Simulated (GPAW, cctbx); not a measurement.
# By hand: from a DFT structure factor to an extinction distance in VSe2

VSe2, P-3m1 (no. 164), a = 3.3456 Å, b = 3.3456 Å, c = 6.8160 Å, α = 90.00°, β = 90.00°, γ = 120.00°.

| atom | mult. | x | y | z |
| --- | --- | --- | --- | --- |
| Se1 | 2 | 1/3 | 2/3 | 0.2321 |
| V1 | 1 | 0 | 0 | 0 |

The structure was built from the CdI2 structure type, with a starting volume within about 10 % of a database entry's, and then relaxed; it need not be the stable form.

A DFT run (GPAW, PBE, 450 eV, 7×7×3 k-points (along the axes of the calculation cell), Fermi–Dirac width 0.05 eV, spin-polarised) gives the static X-ray structure factor of 001 as 28.989 e for the conventional cell; superposed free atoms give 28.807 e. **Problem.** Find the Fourier component V of the crystal potential and the two-beam extinction distance at 300 kV in both cases, then the holographic phase shift per nanometre.

**1. Geometry**

The cell volume is Ω = 66.07 Å³ and d(001) = 6.8160 Å, so g = 1/d = 0.1467 Å⁻¹.

**2. The nuclei**

Electrons feel nuclei as well as electrons, so the nuclear charges are summed with the same phases.

Phase sums Σ exp(2πi h·x), turned so that the total is real and positive: Se +0.225, V +1.000. Then F_Z = 34 × (+0.225) + 23 × (+1.000) = 30.65 e. The electron term has the same sign for this reflection.

**3. Mott–Bethe**

Poisson's equation, term by term, gives V = (e/4πε₀)(F_Z − F)/(πΩg²), with e/4πε₀ = 14.3996 V Å.

The prefactor is 14.3996 × 6.8160²/(π × 66.07) = 3.22287 V per electron. Free atoms: (30.65 − 28.807) × 3.22287 = 5.929 V. Crystal: (30.65 − 28.989) × 3.22287 = 5.342 V. F changes by +0.63 % and V by -9.9 %: the same 0.18 e is measured against F_Z − F = 1.8 e in place of F = 28.8 e.

**4. Extinction distance**

In the two-beam case ξ = 1/(λU) with U = 2γm₀eV/h², that is ξ = 150.41 V Å²/(γλV).

At 300 kV, λ = 0.01969 Å and γ = 1.5871. Free atoms: ξ = 812 Å. Crystal: ξ = 901 Å. The thickness fringes go as sin²(πt/ξ), so the two patterns slip by a quarter of a period when t|1/ξ₁ − 1/ξ₀| = 1/4, at t ≈ 205 nm. Thermal motion, absorption and many-beam coupling, left out here, change a real pattern.

**5. Phase shift**

A slab run (normal [001], unrelaxed) gives a mean inner potential of 14.84 V; free atoms give 16.20 V. The phase shift is φ = C_E V₀ t, with C_E = (2π/λE)(E + m₀c²)/(E + 2m₀c²).

C_E = 6.526 × 10⁻³ rad/(V nm). The shift is 0.0968 rad/nm in the crystal and 0.1057 rad/nm for free atoms. A sample 50 nm thick gives φ = 4.84 rad; read with the free-atom value it would seem 45.8 nm thick.

**6. Answer**

V(001) is 5.34 V against 5.93 V, and ξ is 901 against 812 Å. The phase shift is 0.097 rad/nm, and free atoms would misjudge a thickness by -8 %. Limits: static atoms, two beams; a ferromagnetic start is the only order tried, and the real ground state may be antiferromagnetic or insulating.

Wall times in the study that this comes from, which may hold more runs than are used here (VSe2), on shared hosts:

| program | run | level | atoms | k-mesh | cutoff | hardware | wall time |
| --- | --- | --- | --- | --- | --- | --- | --- |
| GPAW | relaxation | PBE, spin-polarised | 3 | 5×5×3 | 570 eV | 4 MPI ranks of Arm Neoverse V2 | 62 s |
| GPAW | SCF and density | PBE, spin-polarised | 3 | 7×7×3 | 450 eV | 4 MPI ranks of Arm Neoverse V2 | 10 s |
| cctbx | structure factors | – | – | – | – | 1 thread of Arm Neoverse V2 | 0.21 s |
| GPAW | slab of the crystal | PBE, spin-polarised | – | 5×3×1 | 450 eV | 4 MPI ranks of Arm Neoverse V2 | 64 s |

Each time is that of one step. Some steps read the files of earlier runs, which need not all be listed here.
